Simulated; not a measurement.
# Metal on semiconductor: SiC/AlN/Zr, part 5 of 5

Wanted: barrier heights, local density of states and T(E) for SiC/AlN/Zr. The semiconductor is SiC zinc blende(111), undoped, with its far face capped by hydrogen, and the metal is Zr hcp(0001), with AlN wurtzite(0001) between them (whole bilayers). After relaxation the nearest pair at the metal is Zr–Al at 3.11 Å, at a slant. The common net has a side of 3.097 Å, which strains the semiconductor by +0.0 %, the layer between by -1.1 % and the metal by -4.1 %, against typed lattice constants near PBE's. The first steps treat the bulk crystals alone.

PBE DFT, plane waves, PAW files (the session's first sound run).

So far, transmission at the Fermi level (a spin, zone mean): step 5 (the contact's transmission, atomic planes in the barrier 4 …) 0.00557; step 6 (35 atoms, atomic planes in the barrier 8, gap between the …) 3.0e-5; step 7 (39 atoms, atomic planes in the barrier 12, gap between the …) 8.3e-7. Also channels of the lower lead: step 5 0.0278.

## (9) The first cell with another functional

This step: LDA DFT, plane waves, PAW files; ballistic transmission by layer matching between semi-infinite leads.

System of this step: SiC/AlN/Zr. The cell holds 31 atoms: 7 C, 7 Si, 2 N, 2 Al, 12 Zr and 1 H. Cell: a = 3.097 Å, b = 3.097 Å, c = 68.116 Å, α = 90.0°, β = 90.0°, γ = 120.0°. Regions: left electrode, 14 atoms (7 C and 7 Si); barrier, 4 atoms (2 N and 2 Al); right electrode, 12 atoms (12 Zr). Vacuum lies along c.

The first cell is run again with another functional of like gap, which tests the alignment more than the gap.

input.yaml reads:

```yaml
crystal:
  lattice:
    - [3.097, 0.0, 0.0]
    - [-1.5485, 2.6820806755, 0.0]
    - [0.0, 0.0, 68.1155164105]
  atoms:
    - { symbol: C, position: [0.66666667, 0.33333333, 0.1189156367] }
    - { symbol: Si, position: [0.0, 0.0, 0.1281955976] }
    - { symbol: C, position: [0.0, 0.0, 0.156038932] }
    - { symbol: Si, position: [0.33333333, 0.66666667, 0.165318893] }
    - { symbol: C, position: [0.33333333, 0.66666667, 0.1931622273] }
    - { symbol: Si, position: [0.66666667, 0.33333333, 0.2024421883] }
    - { symbol: C, position: [0.66666667, 0.33333333, 0.2302855226] }
    - { symbol: Si, position: [0.0, 0.0, 0.2395654836] }
    - { symbol: C, position: [0.0, 0.0, 0.2674088179] }
    - { symbol: Si, position: [0.33333333, 0.66666667, 0.2766887789] }
    - { symbol: C, position: [0.33333333, 0.66666667, 0.3045321132] }
    - { symbol: Si, position: [0.66666667, 0.33333333, 0.3138120742] }
    - { symbol: C, position: [0.66666667, 0.33333333, 0.3418989486] }
    - { symbol: Si, position: [0.0, 0.0, 0.35046387] }
    - { symbol: "N", position: [0.0, 0.0, 0.3770966883] }
    - { symbol: Al, position: [0.33333333, 0.66666667, 0.3869923921] }
    - { symbol: "N", position: [0.33333333, 0.66666667, 0.414424197] }
    - { symbol: Al, position: [0.0, 0.0, 0.4247691561] }
    - { symbol: Zr, position: [0.33333333, 0.66666667, 0.4621091868] }
    - { symbol: Zr, position: [0.66666667, 0.33333333, 0.5006181701] }
    - { symbol: Zr, position: [0.33333333, 0.66666667, 0.5406323552] }
    - { symbol: Zr, position: [0.66666667, 0.33333333, 0.5802546935] }
    - { symbol: Zr, position: [0.33333333, 0.66666667, 0.6198770319] }
    - { symbol: Zr, position: [0.66666667, 0.33333333, 0.6594993703] }
    - { symbol: Zr, position: [0.33333333, 0.66666667, 0.6991217086] }
    - { symbol: Zr, position: [0.66666667, 0.33333333, 0.738744047] }
    - { symbol: Zr, position: [0.33333333, 0.66666667, 0.7783663853] }
    - { symbol: Zr, position: [0.66666667, 0.33333333, 0.8179887237] }
    - { symbol: Zr, position: [0.33333333, 0.66666667, 0.8576110621] }
    - { symbol: Zr, position: [0.66666667, 0.33333333, 0.8972334004] }
    - { symbol: H, position: [0.66666667, 0.33333333, 0.1027665996] }
kpoints:
  mp_grid: { grid: [12, 12, 1] }
scf:
  occupations: { method: fermi_dirac, width: 0.1 }
  max_iter: 150
hamiltonian:
  xc: lda
efield:
  axis: 3
  dipole_correction: true
output:
  transmission:
    kmesh: [18, 18]
    e_range: [-2.5, 2.5]
    de: 0.05
    leads: [[5, 7], [24, 26]]
  dos: { projected: true, e_range: [-6, 5], de: 0.05 }
  write_potential: true
  write_density: true
  volumetric_format: npy
```

Started as:

```sh
$ dft run input.yaml --threads 4 --pin off --max-ram 16384MiB --backend cpu --events-out ev --progress --plain --runs-dir out
```

Numbers of over 12 decimals in the logs are rounded to 6 here.

Log:

```text
[...]
Crystal: 31 atoms, lattice volume = 565.795 Å³
Basis set: ecut = 420 eV, 10979 PW (Γ)
Bands: 140, of which v1, the nominal top of the filled ones, is band 109 counted from 1 (108 counted from 0)
Symmetry: 6 space group operations
[...]
k-points: 19 of 144 (time reversal used)
[...]
SCF iter   1: F=—  HF=-56688.840474 eV  |F-HF|=—  |Δ(HF+E_count)|=         —  Δρ=8.83e-3  dr2=5.55e1  ethr=1.77e-3  p=-0.028 e·Å  D=-8.84e-3 V/Å  ΔV_dip=0.60 eV  dr2_dipole=3.45e1  V_vac-E_F(+/−)=4.58/4.08 eV  ⟨swp⟩=8.9  Hψ=13448  notcnv=0  defer=11
[...]
SCF iter  16: F=-56688.431594 eV  HF=-56688.431594 eV  |F-HF|=2.05e-8  |Δ(HF+E_count)|=  3.20e-10  Δρ=8.67e-7  dr2=1.75e-8  ethr=4.43e-11  p=-0.069 e·Å  D=-2.21e-2 V/Å  ΔV_dip=1.50 eV  dr2_dipole=7.79e-9  V_vac-E_F(+/−)=4.35/2.95 eV  ⟨swp⟩=1.0  Hψ=6043  notcnv=0
[...]
SCF 1 converged in 16 iterations: F = -56688.431594 eV  dr2 = 1.75e-8
[...]
transmission: 215 of 2146 steps passed
transmission: 430 of 2146 steps passed
[...]
transmission: 2146 of 2146 steps passed
[...]
SCF converged after 16 iterations
an eigenvalue changed by more than its tolerance at an iteration that met the thresholds in force, so the SCF went on 1 time: the last check found none over its tolerance
Free energy (F): -56688.431594 eV
[...]
Internal energy: -56687.911113 eV  (E = F + TS)
E sigma→0 (E₀):  -56688.171354 eV
Entropy (-TS):   -0.520481 eV (-16.790 meV/atom)
Fermi energy:    9.626838 eV
Dipole field:    D = -0.022161 V/Å  (p = -0.069292 e·Å, saw-weighted, corrected)
Work function:   Φ+ = 4.3542 eV (in doubt: plateau slope 6.7e-1 eV/Å)   Φ− = 2.9453 eV
[...]
--- Band table (eV; the first three rows and the last of 19) ---
  k-point 0: bands = [... 105 lower, 9.9064, 10.0069, 10.2097, 10.3612, 10.6462, 10.6462, 10.6505, 10.6505, ... 27 higher]
  k-point 1: bands = [... 105 lower, 9.8621, 9.8871, 9.9571, 10.0605, 10.4045, 10.4151, 10.4649, 10.4982, ... 27 higher]
  k-point 2: bands = [... 105 lower, 9.5937, 9.6272, 9.6864, 9.7396, 9.9048, 9.9525, 10.0806, 10.1405, ... 27 higher]
  k-point 18: bands = [... 105 lower, 8.8124, 8.9553, 9.0539, 9.2782, 9.7592, 9.7713, 9.7719, 9.7758, ... 27 higher]
--- Transmission ---
  basis      : 73 plane waves across, 58 finite elements along
  points     : 37, standing for a mesh of 18 x 18
[...]
channels       : 2.777778e-2 a spin
[...]
slowest decay  : 0.0657 /Å at (0.4444, 0.0556)
[...]
channels       : 6.450617e-1 a spin
[...]
slowest decay  : 0.0055 /Å at (0.1111, 0.1111)
  junction   : crystal 0 to crystal 1, 16.95 to 44.27 Å
    transmission   : 5.406500e-3 a spin
[...]
```

The job ended after 4.6 min (4 threads of Arm Neoverse V1, shared host; peak memory 2.9 GiB).

This step gave:

| Item | Value |
| --- | --- |
| free energy | -56688.4316 eV |
| Fermi energy | 9.627 eV |
| transmission at the Fermi level (a spin, zone mean) | 0.005407 |
| channels of the upper lead | 0.6451 |
| potential step in the lower lead | 123.5 meV |
| potential step in the upper lead | 6.9 meV |

One spin. The transmission, zone mean by energy, zero at the Fermi level:

energy (eV), transmission, zone mean and a bar:
```
    -2.50      0.013 ###
    -2.35      0.008 ##
    -2.25      0.005 #
    -2.10      0.002 #
    -1.95      0.001 
    -1.80      0.000 
    -1.70      0.000 
    -1.55      0.000 
    -1.40      0.000 
    -1.30      0.000 
    -1.15      0.000 
    -1.00      0.000 
    -0.90      0.000 
    -0.75      0.000 
    -0.60      0.000 
    -0.45      0.000 
    -0.35      0.000 
    -0.20      0.000 
    -0.05      0.002 
     0.00      0.005 #
     0.05      0.006 #
     0.15      0.020 #####
     0.20      0.016 ####
     0.35      0.000 
     0.45      0.005 #
     0.60      0.021 #####
     0.75      0.025 ######
     0.90      0.023 #####
     1.00      0.024 ######
     1.15      0.027 ######
     1.30      0.024 ######
     1.40      0.025 ######
     1.55      0.028 #######
     1.70      0.035 ########
     1.80      0.045 ###########
     1.95      0.085 ####################
     2.10      0.128 ##############################
     2.25      0.111 ##########################
     2.35      0.101 ########################
     2.50      0.117 ###########################
```

One spin. Open channels, zone mean against energy, zero at the Fermi level:

```
energy (eV)  lower lead  upper lead
     -2.400       0.898       0.833
     -2.200       0.620       0.917
     -2.000       0.435        0.75
     -1.800       0.287       0.664
     -1.600       0.120       0.627
     -1.400           0       0.664
     -1.200           0       0.787
     -1.000           0       0.972
     -0.800           0        1.16
     -0.600           0        1.36
     -0.400           0       0.935
     -0.200           0       0.738
      0.000      0.0278       0.645
      0.200      0.0648        1.20
      0.400       0.120        1.21
      0.600       0.176        1.25
      0.800       0.213        1.08
      1.000       0.306       0.861
      1.200       0.343       0.941
      1.400       0.361        1.05
      1.600       0.509        1.05
      1.800       0.602        1.09
      2.000       0.639        1.26
      2.200       0.713        1.20
      2.400       0.861        1.15
```

Transmission over k1 and k2. At 0.0000 eV from the Fermi level.

Ten even steps from '_' (0.000) to '@' (0.213):
```
__%%______________%%________________
____________________________________
____________________________________
____________________________________
____________________________________
____________________________________
____________________________________
____________________________________
@@%%______________________________%%
____________________________________
____________________________________
____________________________________
____________________________________
____________________________________
____________________________________
____________________________________
__________________%%______________%%
@@________________@@________________
```
Columns: k1 (b1) from -0.5 to 0.444; rows upwards: k2 (b2) from -0.5 to 0.444.

Projected DOS an atom over height of the atomic layer and energy from the Fermi level. Layers: H C Si C Si C Si C Si C Si C Si C Si N Al N Al Zr Zr Zr Zr Zr Zr Zr Zr Zr Zr Zr Zr; projections on atoms miss part of the total, and the computed bands can run out at the top of the range; a column is the mean of 2 neighbouring layers, the last of those left over.

Ten even steps from '_' (0.00 states/eV) to '@' (2.10 states/eV), each cell a mean:
```
__________________--==========++
__________________--****++******
__________________::++++++++++==
__________________::++******++**
__________________==##########%%
__________________--######%%**@@
__________________::==------==@@
__________________--******++++**
__________________--********####
__________________::**********++
__________________----==========
__........________==**********++
............______--++++++++**==
..::::::::::..__....==========::
..::::::::::..__::__::::::::::..
..::::::::::::..--____......__..
..--::::::::::..::______________
..::::::::::::--::______________
..::::::::::::----______________
....::....::::----______________
..........::::--::______________
::..........::--..______________
```
Columns: height of the atomic layer (Å) from 7.55 to 61.1 (not evenly spaced); rows upwards: energy from the Fermi level (eV) from -6 to 2.35.

The semiconductor's channels close between -1.50 and -0.15 eV. In the worse lead the potential repeats within 124 meV, which the program flags as too much for a lead, so a field runs through the lead, as a polar stacking gives, or the lead is short. At one or more of this run's solves the program warned of density in the dipole ramp over its bound, where dipole, forces and levels can be off.

## (10) A repeat with changed settings

This step: PBE DFT, plane waves, PAW files; ballistic transmission by layer matching between semi-infinite leads; changed: kpoints.mp_grid.grid = [15, 15, 1], total_charge = -1, magnetization = null.

This run repeats an earlier one, its twin (the mis run, 4 atomic planes between the electrodes), with two settings changed (kpoints.mp_grid.grid, total_charge; files written aside). It is meant to test whether the SCF mesh is converged and what a charged cell does. Where the input is shown as a difference, that is against the step before, not the twin.

Edit input.yaml of step 9 so:

```diff
@@ -38,3 +38,3 @@
 kpoints:
-  mp_grid: { grid: [12, 12, 1] }
+  mp_grid: { grid: [15, 15, 1] }
 scf:
@@ -43,3 +43,3 @@
 hamiltonian:
-  xc: lda
+  xc: pbe
 efield:
@@ -57 +57,2 @@
   volumetric_format: npy
+total_charge: -1
```

Log:

```text
Error: efield: with total_charge ≠ 0 without external_charges — the saw-weighted dipole of a charged cell depends on the ramp position (the isolated-slab reference a dipole correction restores does not exist for a charged slab), so the field energy is ill-defined under the jellium convention; neutralise the cell or drop the efield: block, which crystal.periodic lets a charged slab do
```

Run time: 0.03 s. Hardware: 4 threads; peak memory 0.032 GiB.

The program refused the input before any cycle.

The program's message: “Error: efield: with total_charge ≠ 0 without external_charges — the saw-weighted dipole of a charged cell depends on the ramp position (the isolated-slab reference a dipole correction restores does no …”

## (11) Outcome

- valence edge of the semiconductor lead against the Fermi level, 4 planes: -1.55 eV
- conduction edge of the semiconductor lead against the Fermi level, 4 planes: -0.15 eV
- valence edge of the semiconductor lead against the Fermi level, 8 planes: -1.55 eV
- conduction edge of the semiconductor lead against the Fermi level, 8 planes: -0.15 eV
- valence edge of the semiconductor lead against the Fermi level, 12 planes: -1.55 eV
- conduction edge of the semiconductor lead against the Fermi level, 12 planes: -0.15 eV
- valence edge of the semiconductor lead against the Fermi level, LDA: -1.50 eV
- conduction edge of the semiconductor lead against the Fermi level, LDA: -0.15 eV

**Reading.** The metal's Fermi level lies inside the conduction band of the semiconductor (edges at -1.55 and -0.15 eV), so no Schottky barrier is left for electrons in the semiconductor, and the layer between limits the current. The edges are read from the typed mesh and energy grid, to 0.05 eV at best; the semiconductor's potential still steps by 124 meV a period, so they depend on where the lead is cut. Adding 8 atomic planes to the layer under the metal moves the conduction edge by +0.00 eV, about one grid step or less. LDA moves the edges to -1.50 and -0.15 eV, 1.35 eV apart on the grid against 1.40 eV. The semiconductor is undoped and only a few nanometres thick, with its far face capped by hydrogen. A semilocal functional narrows gaps, and the two barriers add up to the gap, so their sum is too small. No spin-orbit coupling, phonons, disorder or image charges enter; the interfaces are ordered, one cell wide and lattice-matched by strain. Semilocal gaps are too small, which can bring a band edge of the barrier nearer to the Fermi level than it is.

[Logs are printed without paths, hosts, clocks, repeated set-up lines and the standing remarks that a program may print on its own settings, such as how far it seeks lower states.]

[Hosts, paths, dates, database ids (printed as entryN), source tags and the programs' standing remarks are cut or masked in the printed files.]
